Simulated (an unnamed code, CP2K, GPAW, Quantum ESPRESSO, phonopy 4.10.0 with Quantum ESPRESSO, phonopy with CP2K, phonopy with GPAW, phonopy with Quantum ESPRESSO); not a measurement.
**BaRu3 (Pm-3m): modes at Γ in several programs**

Wanted: relaxed cell and Γ modes of BaRu3 (Pm-3m), from more than one program.

Main program and level: Quantum ESPRESSO 7.5; DFT LDA, scalar-relativistic, plane waves, PseudoDojo norm-conserving pseudopotentials (first level).

The structure was built from a prototype and need not be the compound's stable phase.

## Step 1: The structure

It takes space group Pm-3m (No. 221, cubic). Conventional cell: a = 4.641 Å, b = 4.641 Å, c = 4.641 Å, α = 90.00°, β = 90.00°, γ = 90.00°. Nearest to Ba lie 12 Ru at 3.28 Å. Nearest to Ru lie 4 Ba at 3.28 Å and 8 Ru at 3.28 Å. Farther neighbours are not listed.

## Step 2: A probe with smearing

A cheap run with smearing and empty bands tells whether the crystal has a gap, which sets the smearing width and the k meshes later on.

This step: DFT LDA, scalar-relativistic, plane waves, PAW; PAW set soft_1 (unnamed code).

input.yaml

```yaml
crystal:
  lattice:
    - [4.64059842, 0.0, 0.0]
    - [0.0, 4.64059842, 0.0]
    - [0.0, 0.0, 4.64059842]
  atoms:
    - { symbol: Ba, position: [0.0, 0.0, 0.0] }
    - { symbol: Ru, position: [0.0, 0.5, 0.5] }
    - { symbol: Ru, position: [0.5, 0.0, 0.5] }
    - { symbol: Ru, position: [0.5, 0.5, 0.0] }
kpoints:
  mp_grid: { grid: [4, 4, 4] }
hamiltonian:
  xc: lda
  pseudopotentials: { kind: paw, paw: { folder: soft_1 }, xc_functional: pbe }
scf:
  occupations: { method: gaussian, width: 0.1 }
output:
  forces: true
  stress: true
  eigenvalues: true
```

Run with:

```bash
$ dft run input.yaml --threads 4 --pin off --max-ram 9216MiB --backend cpu --events-out ev --progress --plain --runs-dir out
```

Numbers of over 12 decimals in the logs are rounded to 6 here.

The log of the run:

```text
Engine: dft, aarch64-unknown-linux-gnu
Pseudopotentials: kind: paw
Pseudopotential: Ba, paw, valence charge 10, recommended cutoff 420 eV (normal), soft_1/Ba.paw
Pseudopotential: Ru, paw, valence charge 16, recommended cutoff 420 eV (normal), soft_1/Ru.paw
Functional definition: SPW92
  exchange = slater_x
  correlation = pw_c
Crystal: 4 atoms, lattice volume = 99.936 Å³
Basis set: ecut = 420 eV, 1935 PW (Γ)
Bands: 35, of which v1, the nominal top of the filled ones, is band 29 counted from 1 (28 counted from 0)
Symmetry: 48 space group operations
Space group: Pm-3m (ITA 221), of the structure as read, at distance tolerance 4.6e-5 Å
k-points: 10 of 64
Non-local potential: Ba, projectors of the file, l = 0: 3, l = 1: 2, l = 2: 2, l = 3: 2
Non-local potential: Ru, projectors of the file, l = 0: 3, l = 1: 2, l = 2: 2, l = 3: 1
[...]
Σ components = -23046.091495   (vs F -23046.091495, Δ=0.00e0)
--- Forces (eV/Å), atoms counted from 1 ---
  atom   1  Ba    -0.00000000     0.00000000    -0.00000000
  atom   2  Ru     0.00000000    -0.00000000     0.00000000
  atom   3  Ru     0.00000000    -0.00000000     0.00000000
  atom   4  Ru     0.00000000    -0.00000000     0.00000000
  max |Σ_I F_I| component: 8.98e-29 eV/Å
--- Stress (GPa, compression-positive) ---
      -22.859792      -0.000000       0.000000
        0.000000     -22.859792       0.000000
        0.000000       0.000000     -22.859792
  P = ⅓ Tr σ = -22.8598 GPa (-228.598 kbar)
--- Band table (eV; the first three rows and the last of 10) ---
  k-point 0: bands = [... 25 lower, 10.7625, 11.5386, 11.5386, 12.0542, 12.2564, 12.2564, 12.2564, 15.0207, ... 2 higher]
  k-point 1: bands = [... 25 lower, 10.9515, 11.3000, 11.5052, 11.5052, 11.5101, 11.7714, 12.2571, 12.7466, ... 2 higher]
  k-point 2: bands = [... 25 lower, 10.3462, 11.0360, 11.0925, 11.1882, 11.2321, 11.2321, 11.6469, 12.2579, ... 2 higher]
  k-point 9: bands = [... 25 lower, 10.6901, 11.0799, 11.0799, 12.0668, 12.0668, 12.0668, 12.2340, 14.2742, ... 2 higher]
[key lines of the parts left out:]
SCF converged after 10 iterations
Free energy (F): -23046.091495 eV
Fermi energy:    11.222165 eV
```

Run time: 0.87 s. Hardware: 4 threads of Arm Neoverse V1, shared host; peak memory 0.37 GiB.

Numbers from this step:

```
pressure          : -22.86 GPa
volume per atom   : 24.98 Å³
gap on the k-mesh : 0 eV
```

No gap opens on this mesh, so smearing is kept; the start stands at -23 GPa.

## Step 3: Relaxing the cell, Quantum ESPRESSO LDA

A level has its own equilibrium cell, which is sought here; levels that aren't relaxed below take the first one's cell. Plane waves with PseudoDojo NC potentials: the basis doesn't move with the atoms and converges with the cutoff.

This step: DFT LDA, scalar-relativistic, plane waves, PseudoDojo norm-conserving pseudopotentials (Quantum ESPRESSO 7.5).

relax.py

```python
import os
import numpy as np
from ase.io import read, write
from ase.calculators.espresso import Espresso, EspressoProfile
from ase.constraints import FixSymmetry
from ase.optimize import BFGS
from ase.filters import FrechetCellFilter

def calculator(label):
    return Espresso(profile=EspressoProfile(command='mpirun -n 4 pw.x -nk 4', pseudo_dir=os.path.abspath('pseudo')), directory=label,
                    pseudopotentials={'Ba': 'Ba.upf', 'Ru': 'Ru.upf'}, kpts=(10, 10, 10),
                    input_data=dict(ecutwfc=92.0, ecutrho=368.0, occupations='smearing', smearing='fd', degauss=0.00735, conv_thr=1e-10,
                                    mixing_beta=0.7, electron_maxstep=200, tprnfor=True, tstress=True, disk_io='none'))

atoms = read('POSCAR')
atoms.set_constraint(FixSymmetry(atoms, symprec=1e-3))
atoms.calc = calculator('relax')
opt = BFGS(FrechetCellFilter(atoms), trajectory='relax.traj')
if not opt.run(fmax=0.002, steps=80):
    raise RuntimeError('relaxation not converged')
print('cell', atoms.cell.cellpar().round(4), 'volume per atom', round(atoms.get_volume() / len(atoms), 4))
```

POSCAR

```
Ba Ru
 1.0000000000000000
     4.6405984199999999    0.0000000000000000    0.0000000000000000
     0.0000000000000000    4.6405984199999999    0.0000000000000000
     0.0000000000000000    0.0000000000000000    4.6405984199999999
 Ba  Ru 
   1   3
Direct
  0.0000000000000000  0.0000000000000000  0.0000000000000000
  0.0000000000000000  0.5000000000000000  0.5000000000000000
  0.5000000000000000  0.0000000000000000  0.5000000000000000
  0.5000000000000000  0.5000000000000000  0.0000000000000000
```

Run with:

```bash
$ python relax.py
```

The log of the run:

```text
[clock times left out]
Step          Energy          fmax
BFGS:    0    -9013.907109        3.404896
BFGS:    1    -9014.392033        3.239371
BFGS:    2    -9016.070665        2.278730
BFGS:    3    -9017.013438        0.752139
BFGS:    4    -9017.085114        0.306912
BFGS:    5    -9017.097059        0.026788
BFGS:    6    -9017.097146        0.000838
cell [ 4.074  4.074  4.074 90.    90.    90.   ] volume per atom 16.904
```

The steps of the relaxation:

```
step  energy less that of the first step (eV)  volume (Å³)
   1                                   0.0000        99.94
   2                                  -0.4849        96.36
   3                                  -2.1636        82.93
   4                                  -3.1063        71.38
   5                                  -3.1780        66.30
   6                                  -3.1899        67.73
   7                                  -3.1900        67.62
```

```
     cell as run  before  after   change
           a (Å)   4.641  4.074  -12.2 %
           b (Å)   4.641  4.074  -12.2 %
           c (Å)   4.641  4.074  -12.2 %
volume (Å³/atom)   24.98  16.90  -32.3 %
```

The relaxed structure:

```
CELL_PARAMETERS angstrom
4.07396 0.00000 0.00000
0.00000 4.07396 0.00000
0.00000 0.00000 4.07396
ATOMIC_POSITIONS crystal
Ba 0.00000 0.00000 0.00000
Ru 0.00000 0.50000 0.50000
Ru 0.50000 0.00000 0.50000
Ru 0.50000 0.50000 0.00000
```

Numbers from this step:

* volume per atom: 16.90 Å³

The cutoff is raised for this step, since the stress converges more slowly than the forces and a low one would shrink the cell.

## Step 4: Forces on displaced atoms, Quantum ESPRESSO LDA (own cell)

At the zone centre all cells move alike, so single atoms of the unit cell are moved, by 0.02 Å along the few directions that symmetry leaves unlike.

forces.py

```python
import os
import numpy as np
from ase.io import read, write
from ase.calculators.espresso import Espresso, EspressoProfile
from glob import glob

def calculator(label):
    return Espresso(profile=EspressoProfile(command='mpirun -n 4 pw.x -nk 4', pseudo_dir=os.path.abspath('pseudo')), directory=label,
                    pseudopotentials={'Ba': 'Ba.upf', 'Ru': 'Ru.upf'}, kpts=(10, 10, 10),
                    input_data=dict(ecutwfc=80.0, ecutrho=320.0, occupations='smearing', smearing='fd', degauss=0.00735, conv_thr=1e-10,
                                    mixing_beta=0.7, electron_maxstep=200, tprnfor=True, tstress=False, disk_io='none'))

forces = []
for name in sorted(glob('POSCAR-*')):
    atoms = read(name, format='vasp')
    atoms.calc = calculator(name.replace('POSCAR', 'disp'))
    forces.append(atoms.get_forces())
    print(name, 'energy', round(atoms.get_potential_energy(), 6), 'eV  largest force', round(float(abs(forces[-1]).max()), 5), 'eV/A', flush=True)
np.save('forces.npy', np.array(forces))
```

POSCAR

```
Ba Ru
 1.0000000000000000
     4.0739555000000012    0.0000000000000000    0.0000000000000000
     0.0000000000000000    4.0739555000000012    0.0000000000000000
     0.0000000000000000    0.0000000000000000    4.0739555000000012
 Ba  Ru 
   1   3
Direct
  0.0000000000000000  0.0000000000000000  0.0000000000000000
  0.0000000000000000  0.5000000000000000  0.5000000000000000
  0.5000000000000000  0.0000000000000000  0.5000000000000000
  0.5000000000000000  0.5000000000000000  0.0000000000000000
```

displace.py

```python
import phonopy
from phonopy.interface.calculator import read_crystal_structure, write_supercells_with_displacements

cell, info = read_crystal_structure('POSCAR', interface_mode='vasp')
ph = phonopy.Phonopy(cell, supercell_matrix=[1, 1, 1], primitive_matrix='P')
ph.generate_displacements(distance=0.02)
write_supercells_with_displacements('vasp', ph.supercell, ph.supercells_with_displacements)
ph.save('phonopy_disp.yaml')
print(len(ph.supercells_with_displacements), 'displaced supercells of', len(ph.supercell), 'atoms')
```

Run with:

```bash
$ python displace.py
$ python forces.py
```

The log of the run:

```text
POSCAR-001 energy -9017.092092 eV  largest force 0.08597 eV/A
POSCAR-002 energy -9017.093075 eV  largest force 0.04749 eV/A
```

The largest force components lie between 0.047 and 0.086 eV/Å.

## Step 5: Force constants by phonopy, Quantum ESPRESSO LDA (own cell)

Forces over shifts give the constants, symmetry fills in the rest, and the drift of the forces is removed so that the acoustic modes vanish at Γ.

phonons.py

```python
import numpy as np
import phonopy

ph = phonopy.load('phonopy_disp.yaml', produce_fc=False, is_nac=False)
f = np.load('forces.npy')
ph.forces = f - f.mean(axis=1, keepdims=True)
ph.produce_force_constants()
ph.symmetrize_force_constants()
ph.run_qpoints([[0, 0, 0]])
print('THz', np.round(ph.qpoints.frequencies[0], 3))
ph.set_irreps([0, 0, 0], degeneracy_tolerance=0.05)
ph.show_irreps()
```

Run with:

```bash
$ python phonons.py
```

The log of the run:

```text
THz [-3.08  -3.08  -3.08  -0.    -0.     0.     0.238  0.238  0.238  4.229
  4.229  4.229]

-------------------------------
  Irreducible representations
-------------------------------
q-point: [0. 0. 0.]
Point group: m-3m
Point group at q-point: m-3m

Original rotation matrices:

     1         2         3         4         5         6
 --------  --------  --------  --------  --------  --------
  1  0  0  -1  0  0   0 -1  0   0  1  0  -1  0  0   1  0  0
  0  1  0   0 -1  0   1  0  0  -1  0  0   0 -1  0   0  1  0
  0  0  1   0  0 -1   0  0  1   0  0 -1   0  0  1   0  0 -1

     7         8         9        10        11        12
 --------  --------  --------  --------  --------  --------
  0  1  0   0 -1  0   1  0  0  -1  0  0   0 -1  0   0  1  0
 -1  0  0   1  0  0   0 -1  0   0  1  0  -1  0  0   1  0  0
  0  0  1   0  0 -1   0  0 -1   0  0  1   0  0 -1   0  0  1

    13        14        15        16        17        18
 --------  --------  --------  --------  --------  --------
 -1  0  0   1  0  0   0  1  0   0 -1  0   0  0  1   0  0 -1
  0  1  0   0 -1  0   1  0  0  -1  0  0   1  0  0  -1  0  0
  0  0 -1   0  0  1   0  0 -1   0  0  1   0  1  0   0 -1  0

    19        20        21        22        23        24
 --------  --------  --------  --------  --------  --------
  0  0  1   0  0 -1   0  0  1   0  0 -1   0  0  1   0  0 -1
  0 -1  0   0  1  0  -1  0  0   1  0  0   0  1  0   0 -1  0
  1  0  0  -1  0  0   0 -1  0   0  1  0  -1  0  0   1  0  0

    25        26        27        28        29        30
 --------  --------  --------  --------  --------  --------
  0  0 -1   0  0  1   0  0 -1   0  0  1   0  0 -1   0  0  1
  1  0  0  -1  0  0   0 -1  0   0  1  0  -1  0  0   1  0  0
  0 -1  0   0  1  0  -1  0  0   1  0  0   0  1  0   0 -1  0

    31        32        33        34        35        36
 --------  --------  --------  --------  --------  --------
  0  0 -1   0  0  1   0  1  0   0 -1  0   1  0  0  -1  0  0
[...]
37        38        39        40        41        42
 --------  --------  --------  --------  --------  --------
[...]
43        44        45        46        47        48
 --------  --------  --------  --------  --------  --------
[...]
Transformation matrix:

 1.000  0.000  0.000
 0.000  1.000  0.000
 0.000  0.000  1.000

Rotation matrices after transformation matrix:

     E         i        C4        S4       C4^2       sgh
 --------  --------  --------  --------  --------  --------
[...]
C4        S4       C4^2       sgh       C2        sgd
 --------  --------  --------  --------  --------  --------
[...]
C4^2       sgh       C2        sgd       C3        S6
 --------  --------  --------  --------  --------  --------
[...]
C2        sgd       C3        S6        C4        S4
 --------  --------  --------  --------  --------  --------
[...]
C3        S6        C2        sgd       C3        S6
 --------  --------  --------  --------  --------  --------
[...]
C4        S4        C3        S6        C4        S4
 --------  --------  --------  --------  --------  --------
[...]
0  1  0   0 -1  0   0  0  1   0  0 -1   0  0  1   0  0 -1
  1  0  0  -1  0  0   1  0  0  -1  0  0   0 -1  0   0  1  0

    C3        S6        C2        sgd       C3        S6
 --------  --------  --------  --------  --------  --------
  0 -1  0   0  1  0  -1  0  0   1  0  0   0 -1  0   0  1  0
  0  0  1   0  0 -1   0  0  1   0  0 -1   0  0 -1   0  0  1
 -1  0  0   1  0  0   0  1  0   0 -1  0   1  0  0  -1  0  0

    C2        sgd       C3        S6        C4        S4
 --------  --------  --------  --------  --------  --------
 -1  0  0   1  0  0   0  1  0   0 -1  0   1  0  0  -1  0  0
  0  0 -1   0  0  1   0  0 -1   0  0  1   0  0 -1   0  0  1
  0 -1  0   0  1  0  -1  0  0   1  0  0   0  1  0   0 -1  0

Character table:

  1 (  -3.080): T1u
    ( 3,   0.0) ( 3, 180.0) ( 1,   0.0) ( 1, 180.0) ( 1, 180.0) ( 1,   0.0)
    ( 1,   0.0) ( 1, 180.0) ( 1, 180.0) ( 1,   0.0) ( 1, 180.0) ( 1,   0.0)
    ( 1, 180.0) ( 1,   0.0) ( 1, 180.0) ( 1,   0.0) ( 0,   0.0) ( 0,   0.0)
    ( 1, 180.0) ( 1,   0.0) ( 0,   0.0) ( 0,   0.0) ( 1,   0.0) ( 1, 180.0)
    ( 0,   0.0) ( 0,   0.0) ( 1, 180.0) ( 1,   0.0) ( 0,   0.0) ( 0,   0.0)
    ( 1,   0.0) ( 1, 180.0) ( 0,   0.0) ( 0,   0.0) ( 1,   0.0) ( 1, 180.0)
    ( 0,   0.0) ( 0,   0.0) ( 1, 180.0) ( 1,   0.0) ( 0,   0.0) ( 0,   0.0)
    ( 1, 180.0) ( 1,   0.0) ( 0,   0.0) ( 0,   0.0) ( 1,   0.0) ( 1, 180.0)

  4 (  -0.000): T1u
    ( 3,   0.0) ( 3, 180.0) ( 1,   0.0) ( 1, 180.0) ( 1, 180.0) ( 1,   0.0)
    ( 1,   0.0) ( 1, 180.0) ( 1, 180.0) ( 1,   0.0) ( 1, 180.0) ( 1,   0.0)
    ( 1, 180.0) ( 1,   0.0) ( 1, 180.0) ( 1,   0.0) ( 0,   0.0) ( 0,   0.0)
    ( 1, 180.0) ( 1,   0.0) ( 0,   0.0) ( 0,   0.0) ( 1,   0.0) ( 1, 180.0)
    ( 0,   0.0) ( 0,   0.0) ( 1, 180.0) ( 1,   0.0) ( 0,   0.0) ( 0,   0.0)
    ( 1,   0.0) ( 1, 180.0) ( 0,   0.0) ( 0,   0.0) ( 1,   0.0) ( 1, 180.0)
    ( 0,   0.0) ( 0,   0.0) ( 1, 180.0) ( 1,   0.0) ( 0,   0.0) ( 0,   0.0)
    ( 1, 180.0) ( 1,   0.0) ( 0,   0.0) ( 0,   0.0) ( 1,   0.0) ( 1, 180.0)

  7 (   0.238): T2u
[...]
10 (   4.229): T1u
    ( 3,   0.0) ( 3, 180.0) ( 1,   0.0) ( 1, 180.0) ( 1, 180.0) ( 1,   0.0)
    ( 1,   0.0) ( 1, 180.0) ( 1, 180.0) ( 1,   0.0) ( 1, 180.0) ( 1,   0.0)
    ( 1, 180.0) ( 1,   0.0) ( 1, 180.0) ( 1,   0.0) ( 0,   0.0) ( 0,   0.0)
    ( 1, 180.0) ( 1,   0.0) ( 0,   0.0) ( 0,   0.0) ( 1,   0.0) ( 1, 180.0)
    ( 0,   0.0) ( 0,   0.0) ( 1, 180.0) ( 1,   0.0) ( 0,   0.0) ( 0,   0.0)
    ( 1,   0.0) ( 1, 180.0) ( 0,   0.0) ( 0,   0.0) ( 1,   0.0) ( 1, 180.0)
    ( 0,   0.0) ( 0,   0.0) ( 1, 180.0) ( 1,   0.0) ( 0,   0.0) ( 0,   0.0)
    ( 1, 180.0) ( 1,   0.0) ( 0,   0.0) ( 0,   0.0) ( 1,   0.0) ( 1, 180.0)
```

Worked out from the results:

| Item | Value |
| --- | --- |
| highest optical zone-centre mode (no LO-TO term) | 141.1 cm⁻¹ |
| lowest optical zone-centre mode | -102.7 cm⁻¹ |

No LO-TO term; unit eigenvectors of the mass-weighted matrix. Modes at Γ, with each element's share of the kinetic energy (negative means imaginary):

```
mode  frequency (cm⁻¹)  symmetry  Ba %  Ru %
   1            -102.7       T1u    17    83
   2            -102.7       T1u    17    83
   3            -102.7       T1u    17    83
   4               0.0       T1u    31    69
   5               0.0       T1u    31    69
   6               0.0       T1u    31    69
   7               8.0       T2u     0   100
   8               8.0       T2u     0   100
   9               8.0       T2u     0   100
  10             141.1       T1u    52    48
  11             141.1       T1u    52    48
  12             141.1       T1u    52    48
```

Displacements in mode 2 (-102.7 cm⁻¹), the largest set to 1:
```
Ba1  0.02 -0.41 -0.21
Ru2 -0.05 -0.22 -0.12
Ru3  0.01  1.00 -0.12
Ru4  0.01 -0.22  0.52
```

Displacements in mode 11 (141.1 cm⁻¹), the largest set to 1:
```
Ba1  0.00  1.00 -0.04
Ru2  0.00 -0.78  0.03
Ru3  0.00  0.21  0.03
Ru4  0.00 -0.78 -0.01
```

The lowest optical mode at Γ is imaginary, 103i cm⁻¹.

## Step 6: The level's own cell, GPAW LDA

A level has its own equilibrium cell, which is sought here; levels that aren't relaxed below take the first one's cell. Plane waves don't move with the atoms and converge with the cutoff; the PAW setups add fixed atomic parts.

This step: DFT LDA, scalar-relativistic, plane waves, GPAW PAW setups (GPAW 26.7.0).

relax.py

```python
import os
import numpy as np
from ase.io import read, write
from gpaw import GPAW, PW, FermiDirac
from ase.constraints import FixSymmetry
from ase.optimize import BFGS
from ase.filters import FrechetCellFilter

def calculator(label):
    return GPAW(mode=PW(650), xc='LDA', kpts={'size': (10, 10, 10), 'gamma': True}, occupations=FermiDirac(0.1),
                convergence={'forces': 1e-4, 'density': 1e-7}, maxiter=200, txt=label + '.txt')

atoms = read('POSCAR')
atoms.set_constraint(FixSymmetry(atoms, symprec=1e-3))
atoms.calc = calculator('relax')
opt = BFGS(FrechetCellFilter(atoms), trajectory='relax.traj')
if not opt.run(fmax=0.002, steps=80):
    raise RuntimeError('relaxation not converged')
print('cell', atoms.cell.cellpar().round(4), 'volume per atom', round(atoms.get_volume() / len(atoms), 4))
```

POSCAR is that of step 4.

Run with:

```bash
$ mpirun -n 4 gpaw python relax.py
```

The log of the run:

```text
[clock times left out]
Step          Energy          fmax
BFGS:    0      -29.794608        0.058485
BFGS:    1      -29.794778        0.048993
BFGS:    2      -29.795267        0.000260
cell [ 4.0792  4.0792  4.0792 90.     90.     90.    ] volume per atom 16.9694
cell [ 4.0792  4.0792  4.0792 90.     90.     90.    ] volume per atom 16.9694
cell [ 4.0792  4.0792  4.0792 90.     90.     90.    ] volume per atom 16.9694
cell [ 4.0792  4.0792  4.0792 90.     90.     90.    ] volume per atom 16.9694
```

The steps of the relaxation:

```
step  energy less that of the first step (eV)  volume (Å³)
   1                                   0.0000        67.62
   2                                  -0.0002        67.66
   3                                  -0.0007        67.88
```

```
conventional cell, symmetrised  before  after  change
                         a (Å)   4.074  4.079  +0.1 %
                         b (Å)   4.074  4.079  +0.1 %
                         c (Å)   4.074  4.079  +0.1 %
              volume (Å³/atom)   16.90  16.97  +0.4 %
```

The relaxed structure:

```xyz
4
Lattice="4.0792 0.0000 0.0000 0.0000 4.0792 0.0000 0.0000 0.0000 4.0792" Properties=species:S:1:pos:R:3 pbc="T T T"
Ba    0.0000    0.0000    0.0000
Ru    0.0000    2.0396    2.0396
Ru    2.0396    0.0000    2.0396
Ru    2.0396    2.0396    0.0000
```

Worked out from the results:

* volume per atom: 16.97 Å³

Its volume is 0.4 % above that of the first level. The cutoff is raised for this step, since the stress converges more slowly than the forces and a low one would shrink the cell.

(Continued in part 2 of 2.)

[Host names and launcher messages were left out of these logs when they were recorded.]

[Logs are printed without paths, hosts, clocks, repeated set-up lines and the standing remarks that a program may print on its own settings, such as how far it seeks lower states.]

[Hosts, paths, dates, database ids (printed as entryN), source tags and the programs' standing remarks are cut or masked in the printed files.]
